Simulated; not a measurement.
**Ga2STe bilayer (like faces together) in a perpendicular field**

Wanted: the out-of-plane response of the Ga2STe bilayer (like faces together). A positive field points along +c.

Calculated with an electronic-structure code; plane-wave DFT, PBEsol-D3(BJ), built-in PAW, in the first sound run; inputs show where later runs differ.

## (1) Set-up

The cell holds 8 atoms: 2 Te, 4 Ga and 2 S. Its edges and angles: a = 3.845 Å, b = 3.845 Å, c = 54.801 Å, α = 90.0°, β = 90.0°, γ = 120.0°. Regions: layer 1: Ga2STe, 4 atoms (1 Te, 2 Ga and 1 S); layer 2: Ga2STe, 4 atoms (1 Te, 2 Ga and 1 S). Vacuum lies along c.

## (2) Relaxing the slab

The starting cell is a guess, so the in-plane lattice and the atoms are relaxed first, with the slab cut off from its images along the normal.

input.yaml

```yaml
crystal:
  lattice:
    - [3.8454, 0.0, 0.0]
    - [-1.9227, 3.3302140877, 0.0]
    - [0.0, 0.0, 54.801443625]
  atoms:
    - { symbol: Te, position: [0.3333333333, 0.6666666667, 0.3914130465] }
    - { symbol: Ga, position: [0.0, 0.0, 0.4171407833] }
    - { symbol: Ga, position: [0.0, 0.0, 0.4616651578] }
    - { symbol: S, position: [0.3333333333, 0.6666666667, 0.4726284583] }
    - { symbol: Te, position: [0.6666666667, 0.3333333333, 0.6085869535] }
    - { symbol: Ga, position: [0.3333333333, 0.6666666667, 0.5828592167] }
    - { symbol: Ga, position: [0.3333333333, 0.6666666667, 0.5383348422] }
    - { symbol: S, position: [0.6666666667, 0.3333333333, 0.5273715417] }
  periodic: [true, true, false]
kpoints:
  mp_grid: { grid: [12, 12, 1] }
hamiltonian:
  xc: pbesol
  dispersion: d3bj
scf:
  occupations: { method: fermi_dirac, width: 0.05 }
  convergence: { dr2_threshold: 1.0e-09 }
relax:
  f_tol: 0.004
  max_steps: 90
  cell: {}
output:
  write_potential: true
  write_density: true
  volumetric_format: npy
```

Run with:

```
$ dft run input.yaml --threads 4 --pin off --max-ram 6144MiB --backend cpu --events-out ev --progress --plain --runs-dir out
```

Numbers of over 12 decimals in the logs are rounded to 6 here.

Output:

```text
Warning: relax.cell: scf.convergence.dr2_threshold = 1e-9 eV is looser than the 1.66780204828e-10 eV advised for a relaxation that steers and ends on the stress (1e-10 eV for each atom of the cell: 8, times the square of relax.cell.stress_2d_tol = 0.05 N/m over 21.9 Å (the atoms' height at the walk's start and 5 Å past either face), 2.283e-2 GPa, over a crystal's default 0.05). What an SCF threshold leaves in a stress goes as its square root, and in the free energy as the threshold itself, and one threshold admits the most on a small cell: [figures from the program's tests cut] Set scf.convergence.dr2_threshold to 1.66780204828e-10 eV or tighter. [rest of the remark cut]
Engine: dft, x86_64-unknown-linux-gnu
Pseudopotentials: kind: paw
Pseudopotential: Te, paw, valence charge 16, recommended cutoff 420 eV (normal), Te.paw
Pseudopotential: Ga, paw, valence charge 13, recommended cutoff 420 eV (normal), Ga.paw
Pseudopotential: S, paw, valence charge 6, recommended cutoff 420 eV (normal), S.paw
Functional definition: PBEsol
  exchange = pbesol_x
  correlation = pbesol_c
Crystal: 8 atoms, lattice volume = 701.788 Å³
Basis set: ecut = 420 eV, 13647 PW (Γ), exchange–correlation on 54×54×750 points (8 copies of the dense FFT grid, shifted against one another)
Bands: 58, of which v1, the nominal top of the filled ones, is band 48 counted from 1 (47 counted from 0)
Symmetry: 6 space group operations
Space group: P3m1 (ITA 156), of the structure as read, at distance tolerance 8.9e-5 Å
k-points: 19 of 144 (time reversal used)
Non-local potential: Te, projectors of the file, l = 0: 2, l = 1: 2, l = 2: 2, l = 3: 2
Non-local potential: Ga, projectors of the file, l = 0: 2, l = 1: 2, l = 2: 3, l = 3: 1
Non-local potential: S, projectors of the file, l = 0: 2, l = 1: 2, l = 2: 2
PAW form: soft (Blöchl's): semilocal exchange-correlation on the pseudo side does not see the compensation charge
PAW frozen core: Te, regenerated for the run's functional, and the local potential with it (the file was generated under x = pbe(κ = 0.804, μ = 0.219515), c = pbe(β = 0.066725))
PAW frozen core: Ga, regenerated for the run's functional, and the local potential with it (the file was generated under x = pbe(κ = 0.804, μ = 0.219515), c = pbe(β = 0.066725))
PAW frozen core: S, regenerated for the run's functional, and the local potential with it (the file was generated under x = pbe(κ = 0.804, μ = 0.219515), c = pbe(β = 0.066725))
PAW one-centre angular grid: Te, 590 points (default); XC on 64 Gauss nodes
PAW one-centre angular grid: Ga, 590 points (default); XC on 64 Gauss nodes
PAW one-centre angular grid: S, 110 points (default); XC on 64 Gauss nodes
Initial density: superposition of atomic densities (neutral atoms: chi_scale 0, normalization atom), corrected by the library's trained network
Initial wavefunctions: pseudopotential atomic-orbital guess
Functional: x = pbesol(κ = 0.804, μ = 0.123457), c = pbesol(β = 0.046)
SCF iter   1: F=—  HF=-30550.174327 eV  |F-HF|=—  |Δ(HF+E_count)|=         —  Δρ=1.97e-3  dr2=1.66e-1  ethr=1.77e-3  ⟨swp⟩=13.1  Hψ=6245  notcnv=0  defer=18
preconditioner: auto → Resta (q_TF=auto, 1.958 Å⁻¹)  ε∞=1.8  [insulator: Δε(μ)=0.328 eV  Ē_g=13.908 eV  σ=0.050 eV  W_gap=0.92  n_scr=88 (ndim 8)  ℏωp=12.2 eV  f_vac=0.710  D(μ)=0.04/eV (n_scr^D=0)  ε∞_Penn≈1.8  vacuum switching on, ρ_ref=1.4e-2 e/Å³]
SCF iter   2: F=—  HF=-30550.223120 eV  |F-HF|=—  |Δ(HF+E_count)|=   4.88e-2  Δρ=2.78e-3  dr2=1.42e0  ethr=1.72e-4  ⟨swp⟩=5.5  Hψ=2526  notcnv=0  defer=58
preconditioner: auto → LDOS  [metal: Δε(μ)=0.126 eV  Ē_g=13.945 eV  σ=0.050 eV  W_gap=0.47  n_scr=88 (ndim 8)  ℏωp=12.2 eV  f_vac=0.710  D(μ)=0.98/eV (n_scr^D=8)  β→1.0]
SCF iter   3: F=—  HF=-30550.166515 eV  |F-HF|=—  |Δ(HF+E_count)|=   5.66e-2  Δρ=1.28e-3  dr2=8.88e-2  ethr=1.72e-4  ⟨swp⟩=4.2  Hψ=1752  notcnv=0  defer=64
SCF iter   4: F=—  HF=-30550.154620 eV  |F-HF|=—  |Δ(HF+E_count)|=   1.19e-2  Δρ=3.70e-4  dr2=1.36e-2  ethr=9.25e-5  ⟨swp⟩=3.1  Hψ=1702  notcnv=0  defer=66
SCF iter   5: F=—  HF=-30550.153091 eV  |F-HF|=—  |Δ(HF+E_count)|=   1.53e-3  Δρ=1.76e-4  dr2=5.50e-3  ethr=1.41e-5  ⟨swp⟩=2.9  Hψ=1515  notcnv=0  defer=66
SCF iter   6: F=—  HF=-30550.152798 eV  |F-HF|=—  |Δ(HF+E_count)|=   2.93e-4  Δρ=8.85e-5  dr2=1.13e-3  ethr=5.73e-6  ⟨swp⟩=1.9  Hψ=1298  notcnv=0  defer=66
SCF iter   7: F=—  HF=-30550.152693 eV  |F-HF|=—  |Δ(HF+E_count)|=   1.05e-4  Δρ=5.10e-5  dr2=2.83e-4  ethr=1.18e-6  ⟨swp⟩=2.7  Hψ=1555  notcnv=0  defer=66
SCF iter   8: F=—  HF=-30550.152669 eV  |F-HF|=—  |Δ(HF+E_count)|=   2.40e-5  Δρ=1.87e-5  dr2=3.90e-6  ethr=2.95e-7  ⟨swp⟩=2.4  Hψ=1288  notcnv=0  defer=66
SCF iter   9: F=—  HF=-30550.152629 eV  |F-HF|=—  |Δ(HF+E_count)|=   3.97e-5  Δρ=9.34e-6  dr2=9.27e-7  ethr=4.06e-9  ⟨swp⟩=3.1  Hψ=2271  notcnv=0  defer=66
SCF iter  10: F=—  HF=-30550.152629 eV  |F-HF|=—  |Δ(HF+E_count)|=   1.68e-7  Δρ=4.24e-6  dr2=3.37e-7  ethr=9.66e-10  ⟨swp⟩=2.8  Hψ=2053  notcnv=0  defer=66
SCF iter  11: F=—  HF=-30550.152629 eV  |F-HF|=—  |Δ(HF+E_count)|=   6.15e-8  Δρ=1.29e-6  dr2=9.21e-8  ethr=3.51e-10  ⟨swp⟩=2.3  Hψ=1653  notcnv=0  defer=66
SCF iter  12: F=—  HF=-30550.152629 eV  |F-HF|=—  |Δ(HF+E_count)|=   6.08e-9  Δρ=5.21e-7  dr2=3.33e-9  ethr=9.59e-11  ⟨swp⟩=2.5  Hψ=1441  notcnv=0  defer=66
SCF iter  13: F=—  HF=-30550.152629 eV  |F-HF|=—  |Δ(HF+E_count)|=   2.26e-9  Δρ=2.12e-7  dr2=1.90e-9  ethr=1.04e-12  ⟨swp⟩=11.4  Hψ=8459  notcnv=0
SCF iter  14: F=-30550.152629 eV  HF=-30550.152629 eV  |F-HF|=5.31e-10  |Δ(HF+E_count)|=  5.24e-10  Δρ=8.67e-8  dr2=9.31e-11  ethr=1.04e-12  ⟨swp⟩=7.7  Hψ=7121  notcnv=0
SCF 1 converged in 14 iterations: F = -30550.152629 eV  dr2 = 9.31e-11
  greatest PAW one-centre occupation: 0.998 electrons in one spin orbital (limit 2), on the Te atom at site 4 (counted from 0), in its partial waves of l = 2
relax step   1: F+E_penalty+E_count = -30550.15262908 eV  Δ(F+E_penalty+E_count) = +0.000e0 eV  max|allowed force component| = 1.488e0 eV/Å  Δτ_max = 0.0000 Å  P = +3.352 N/m  Ω = 701.788 Å³  fix = [c, alpha, beta]  reactions: c +0.000 N/m  (14 SCF iters, accepted)
Crystal: 8 atoms, lattice volume = 696.683 Å³
Basis set: ecut = 420 eV, 13587 PW (Γ), exchange–correlation on 54×54×750 points (8 copies of the dense FFT grid, shifted against one another)
Initial density: handed on by an earlier stage of this run
Initial wavefunctions: those handed on with the density
iter 1 solved again at ethr=3.67e-4 eV; its pass at ethr=3.10e-3 eV (dr2=3.53e-1 eV) is discarded
[...]
relax step   3: F+E_penalty+E_count = -30550.70833040 eV  Δ(F+E_penalty+E_count) = -7.815e-2 eV  max|allowed force component| = 5.362e-1 eV/Å  Δτ_max = 0.1903 Å  P = +0.013 N/m  Ω = 677.914 Å³  energy of the carried Pulay correction = +1.296e-3 eV  fix = [c, alpha, beta]  reactions: c +0.000 N/m  (13 SCF iters, accepted)
[...]
relax step   4: F+E_penalty+E_count = -30550.74112323 eV  Δ(F+E_penalty+E_count) = -3.279e-2 eV  max|allowed force component| = 8.261e-2 eV/Å  Δτ_max = 0.1939 Å  P = -0.729 N/m  Ω = 685.452 Å³  energy of the carried Pulay correction = +8.822e-4 eV  fix = [c, alpha, beta]  reactions: c -0.000 N/m  (14 SCF iters, accepted)
[...]
relax step   5: F+E_penalty+E_count = -30550.74700557 eV  Δ(F+E_penalty+E_count) = -5.882e-3 eV  max|allowed force component| = 4.348e-2 eV/Å  Δτ_max = 0.0683 Å  P = -0.280 N/m  Ω = 683.238 Å³  energy of the carried Pulay correction = +1.003e-3 eV  fix = [c, alpha, beta]  reactions: c -0.000 N/m  (12 SCF iters, accepted)
[...]
relax step   6: F+E_penalty+E_count = -30550.74779320 eV  Δ(F+E_penalty+E_count) = -7.876e-4 eV  max|allowed force component| = 2.285e-2 eV/Å  Δτ_max = 0.0112 Å  P = -0.038 N/m  Ω = 681.079 Å³  energy of the carried Pulay correction = +1.122e-3 eV  fix = [c, alpha, beta]  reactions: c -0.000 N/m  (10 SCF iters, accepted)
[...]
relax step   7: F+E_penalty+E_count = -30550.74786839 eV  Δ(F+E_penalty+E_count) = -7.519e-5 eV  max|allowed force component| = 2.314e-3 eV/Å  Δτ_max = 0.0034 Å  P = -0.013 N/m  Ω = 681.052 Å³  energy of the carried Pulay correction = +1.123e-3 eV  fix = [c, alpha, beta]  reactions: c -0.000 N/m  (8 SCF iters, accepted)
Initial wavefunctions: pseudopotential atomic-orbital guess (no wavefunctions were taken with the density)
iter 1 solved again at ethr=4.32e-7 eV; its pass at ethr=3.10e-3 eV (dr2=4.14e-4 eV) is discarded
SCF iter   1: F=—  HF=-30550.746771 eV  |F-HF|=—  |Δ(HF+E_count)|=         —  Δρ=1.62e-5  dr2=4.99e-7  ethr=4.32e-7  ⟨swp⟩=5.0  Hψ=10745  notcnv=0
eigensolver tolerance schedule: the retry pair's looser diagonalisation over-reported the residual by 829.86 of it (diagonalisation noise at 0.13 of the residual, at the tolerance the schedule requests for it); recorded, not acted on — ethr = c·dr2/N_el stays at c = 1.0e-1
preconditioner: auto → Resta (q_TF=auto, 1.968 Å⁻¹)  ε∞=1.8  [insulator: Δε(μ)=0.805 eV  Ē_g=13.874 eV  σ=0.050 eV  W_gap=1.00  n_scr=76 (ndim 8)  ℏωp=12.4 eV  f_vac=0.703  D(μ)=0.00/eV (n_scr^D=0)  ε∞_Penn≈1.8  vacuum switching on, ρ_ref=1.4e-2 e/Å³]
SCF iter   2: F=—  HF=-30550.746780 eV  |F-HF|=—  |Δ(HF+E_count)|=   8.78e-6  Δρ=1.28e-5  dr2=4.51e-7  ethr=5.20e-10  ⟨swp⟩=4.4  Hψ=3156  notcnv=0
SCF iter   3: F=—  HF=-30550.746780 eV  |F-HF|=—  |Δ(HF+E_count)|=   1.00e-7  Δρ=2.38e-6  dr2=1.27e-7  ethr=4.70e-10  ⟨swp⟩=2.0  Hψ=1795  notcnv=0
SCF iter   4: F=—  HF=-30550.746780 eV  |F-HF|=—  |Δ(HF+E_count)|=   2.83e-8  Δρ=1.50e-6  dr2=2.23e-7  ethr=1.32e-10  ⟨swp⟩=3.0  Hψ=2363  notcnv=0
SCF iter   5: F=—  HF=-30550.746780 eV  |F-HF|=—  |Δ(HF+E_count)|=   2.34e-8  Δρ=4.71e-7  dr2=2.06e-9  ethr=1.32e-10  ⟨swp⟩=1.8  Hψ=1204  notcnv=0
SCF iter   6: F=-30550.746780 eV  HF=-30550.746780 eV  |F-HF|=1.96e-10  |Δ(HF+E_count)|=  1.60e-10  Δρ=2.40e-7  dr2=3.49e-10  ethr=1.04e-12  ⟨swp⟩=14.9  Hψ=8792  notcnv=0
SCF 8 converged in 6 iterations: F = -30550.746780 eV  dr2 = 3.49e-10
relax step   8: F+E_penalty+E_count = -30550.74677978 eV  Δ(F+E_penalty+E_count) = +1.089e-3 eV  max|allowed force component| = 2.304e-3 eV/Å  Δτ_max = 0.0000 Å  P = -0.014 N/m  Ω = 681.052 Å³  fix = [c, alpha, beta]  reactions: c -0.000 N/m  stress off target by 1.42e-2 N/m on what of the cell is left free  SCF on the basis re-selected at this cell (its energy is not comparable with the rows above)  (6 SCF iters)
basis re-selected at this cell: Δ(F+E_penalty+E_count) = +1.089e-3 eV, ΔP = -0.001 N/m vs the last step (what re-selecting the basis moved, of the pressure what is left beyond the Pulay correction that the steps carried, after the strain that the cell walked since its last selection, with what the two solves' SCF thresholds leave and, on support functions, any second-order correction that the steps lacked; it is no m [...]
WARN: The output density's exchange-correlation potential varies sharply where the density is thin. Do not read a vacuum level from v_tot or v_xc, or from such a field of the output density. On a cell that repeats whose density bears no net charge and no dipole along the vacuum's axis use v_es (v_loc + v_h of the components); under efield.dipole_correction with no amplitude use v_es + v_field, which holds any externa [...]
SCF converged after 6 iterations
Free energy (F): -30550.746780 eV
Harris-Foulkes:  -30550.746780 eV  (|F-HF|=1.96e-10)
Internal energy: -30550.746764 eV  (E = F + TS)
E sigma→0 (E₀):  -30550.746772 eV
Entropy (-TS):   -0.000016 eV (-0.002 meV/atom)
Fermi energy:    -4.227911 eV
--- Per-component energies (eV) ---
  E_band       = -1982.051033
  E_kinetic    = 1038.709479
  E_local      = -580523.694107  (includes V_loc(G=0)·N_el)
  E_nonlocal   = 1144.826649
  E_hartree    = 289693.340501
  E_xc         = -713.175283
  E_vxc        = -615.473386  (∫ρ·V_xc dr)
  E_paw        = -18134.395501  (= ΣΔE_a)
  E_vpaw       = -2413.100698  (= ΣTr[D̂ρ^β])
  E_aug_tail   = -0.000817  (compensation charges beyond the density's cutoff)
  E_ewald      = 276941.243343
  E_disp       = -1.926468  (pairwise vdW)
  E_core_change = 4.325440  (= ΣΔE_core)
  E_smearing   = -0.000016  (= −TS)
  E_closure    = -0.000000  (closes the sum)
  Σ components = -30550.746780   (vs F -30550.746780, Δ=0.00e0)
--- Forces (eV/Å), atoms counted from 1 ---
  atom   1  Te     0.00000000     0.00000000     0.00061845
  atom   2  Ga    -0.00000000    -0.00000000    -0.00199843
  atom   3  Ga     0.00000000    -0.00000000     0.00116423
  atom   4  S      0.00000000     0.00000000    -0.00197273
  atom   5  Te    -0.00000000     0.00000000    -0.00062355
  atom   6  Ga     0.00000000     0.00000000     0.00230376
  atom   7  Ga     0.00000000    -0.00000000    -0.00166717
  atom   8  S      0.00000000     0.00000000     0.00217680
  max |Σ_I F_I| component: 1.35e-6 eV/Å
--- 2D stress c σ (N/m, compression-positive) ---
       -0.014189       0.000000      -0.000000
        0.000000      -0.014189       0.000000
       -0.000000       0.000000      -0.000000
  P = ½ c Tr σ = -0.0142 N/m
--- Band table (eV; the first three rows and the last of 19) ---
  k-point 0: bands = [... 44 lower, -4.6606, -4.6606, -4.6231, -4.6231, -3.8177, -3.6331, -1.6226, -1.5618, ... 6 higher]
  k-point 1: bands = [... 44 lower, -5.3791, -5.0210, -4.8367, -4.7991, -3.4373, -3.3160, -1.4788, -1.4106, ... 6 higher]
  k-point 2: bands = [... 44 lower, -5.7423, -5.2441, -5.2383, -5.2065, -2.9073, -2.8536, -2.0549, -1.9650, ... 6 higher]
  k-point 18: bands = [... 44 lower, -7.1530, -7.0551, -6.7114, -6.6642, -3.1828, -3.1476, -2.3415, -2.2797, ... 6 higher]
  the weakly bound empty levels are not read free of the cell's end (no_gap_told)
--- Relaxed structure (7 steps of the walk, 7 accepted, 1 SCFs on fresh bases) ---
  F+E_penalty+E_count = -30550.74677978 eV   max|allowed force component| = 2.304e-3 eV/Å   (the final SCF, on the basis selected at the relaxed cell)
  cell:  # Å, volume = 681.0522 Å³
    - [3.788165, 0, 0]
    - [-1.894083, 3.280647, 0]
    - [0, 0, 54.801443625]
  atoms:
    - { symbol: Te, position: [0.333333, 0.666667, 0.387993] }
    - { symbol: Ga, position: [-1.9699620445246304e-17, -3.477331162391377e-17, 0.413213] }
    - { symbol: Ga, position: [-1.9859758322383313e-17, -3.5093587378187786e-17, 0.457212] }
    - { symbol: S, position: [0.333333, 0.666667, 0.474819] }
    - { symbol: Te, position: [0.666667, 0.333333, 0.612009] }
    - { symbol: Ga, position: [0.333333, 0.666667, 0.586784] }
    - { symbol: Ga, position: [0.333333, 0.666667, 0.542773] }
    - { symbol: S, position: [0.666667, 0.333333, 0.525197] }
```

It took 4 min on 4 threads of Intel Xeon Platinum 8259CL at 2.50GHz (Skylake/Cascade Lake), shared host; peak memory 1.7 GiB.

The steps of the relaxation:

| step | energy less that of the first step (eV) | largest force component (eV/Å) | volume (Å³) |
| --- | --- | --- | --- |
| 1 | 0.0000 | 1.4883 | 701.79 |
| 2 | -0.4776 | 0.6794 | 696.68 |
| 3 | -0.5557 | 0.5362 | 677.91 |
| 4 | -0.5885 | 0.0826 | 685.45 |
| 5 | -0.5944 | 0.0435 | 683.24 |
| 6 | -0.5952 | 0.0229 | 681.08 |
| 7 | -0.5952 | 0.0023 | 681.05 |
| 8* | -0.5942 | 0.0023 | 681.05 |

Relaxation steps marked * repeat the geometry before them on a plane-wave basis chosen anew for their cell, so energy and pressure can jump there.

Forces are held to the 6 operations that the run works with; a distortion that breaks them can't arise in this run.

| cell as run | before | after | change |
| --- | --- | --- | --- |
| a (Å) | 3.845 | 3.788 | -1.5 % |
| b (Å) | 3.845 | 3.788 | -1.5 % |

The atoms that moved most (Å, along periodic axes as changes of fractional coordinates times the final cell, across vacuum about the mean position):

| atom | dx | dy | dz | length |
| --- | --- | --- | --- | --- |
| Ga3 | 0.000 | 0.000 | -0.244 | 0.244 |
| Ga7 | 0.000 | 0.000 | 0.243 | 0.243 |
| Ga2 | 0.000 | 0.000 | -0.215 | 0.215 |
| Ga6 | 0.000 | 0.000 | 0.215 | 0.215 |
| Te5 | 0.000 | 0.000 | 0.188 | 0.188 |
| Te1 | 0.000 | 0.000 | -0.187 | 0.187 |
| S4 | 0.000 | 0.000 | 0.120 | 0.120 |
| S8 | 0.000 | 0.000 | -0.119 | 0.119 |

The lattice constant a goes from 3.845 to 3.788 Å.

(Continued in part 2 of 3.)

[Logs are printed without paths, hosts, clocks, repeated set-up lines and the standing remarks that a program may print on its own settings, such as how far it seeks lower states.]

[Hosts, paths, dates, database ids (printed as entryN), source tags and the programs' standing remarks are cut or masked in the printed files.]

[Maps of the electrostatic potential energy from the program leave out the sawtooth potential of an applied field or a dipole correction, so their vacuum need not be flat; planar profiles and work functions include it.]
